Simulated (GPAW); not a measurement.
Computed results, one entry a study.

STM contrast on Y2C(OH)2 MXene monolayer. The cell holds 7 atoms: 2 H, 2 O, 2 Y and 1 C. Cell: a = 3.544 Å, b = 3.544 Å, c = 25.327 Å, α = 90.0°, β = 90.0°, γ = 120.0°. Vacuum lies along c. The calculation used GPAW, PAW setups; slab in vacuum (and 1 further level or step) in GPAW 26.7.0, with mode pw, cutoff 500 eV, PBE, k mesh (9, 9), fermi-dirac smearing, smearing width 0.05 eV, nbands 160, dipole on, probe 6.8 Å, height 4 Å, vac 9 Å, STM (-2, -1, 1.5) V in one of its runs. The work function, both faces (Fermi level placed in the gap by the smearing) is 1.37 eV and the ionisation energy from the upper face (highest filled level on the mesh) is 1.62 eV. The electron affinity from the upper face (lowest empty Kohn-Sham level on the mesh) is 1.20 eV, the dipole along the normal is 2.7e-4 e Å and the corrugation at -2 V is 0.0417 Å. The corrugation at -1 V is 0.0406 Å as printed, 0.028 Å or less without short-wave noise. The corrugation at 1.5 V is 0.0717 Å. It took 2 runs, 13 min in all on 1 thread of Arm Neoverse V1, shared host (the runs of this entry). At -1 V GPAW's map carries short-wave noise, which can't be real at this height: without waves under 1.5 Å it spans 0.028 Å against 0.041 Å printed. The reading below uses the filtered value, which may still be too high. The corrugation at constant current is largest at 1.5 V, where the tip height varies by 0.072 Å over the cell. Negative sample bias images filled states, positive bias empty ones. The levels nearest the Fermi level on the mesh lie 0.419 eV apart, so the slab is gapped there: the smearing puts the Fermi level inside the gap, and from either face the ionisation energy is the work function plus 0.25 eV. Both are Kohn-Sham levels on the mesh, and semilocal gaps are too small, so the affinity tends to come out too large and the ionisation energy too small. The images are of Tersoff-Hamann type: an s-wave tip, no tip-sample forces, heights closer than in a microscope. The layer's cell and atoms come from the relaxation; spin-orbit coupling and temperature are left out.

```xyz
7
Lattice="3.5442 0.0000 0.0000 -1.7721 3.0694 0.0000 0.0000 0.0000 25.3273" Properties=species:S:1:pos:R:3
H     0.0000    2.0463    9.0000
O     0.0000    2.0463    9.9708
Y     1.7721    1.0231   11.2824
C     0.0000    0.0000   12.6637
Y     0.0000    2.0463   14.0449
O     1.7721    1.0231   15.3565
H     1.7721    1.0231   16.3273
```

[Logs are printed without paths, hosts, clocks, repeated set-up lines and the standing remarks that a program may print on its own settings, such as how far it seeks lower states.]

[Hosts, paths, dates, database ids (printed as entryN), source tags and the programs' standing remarks are cut or masked in the printed files.]
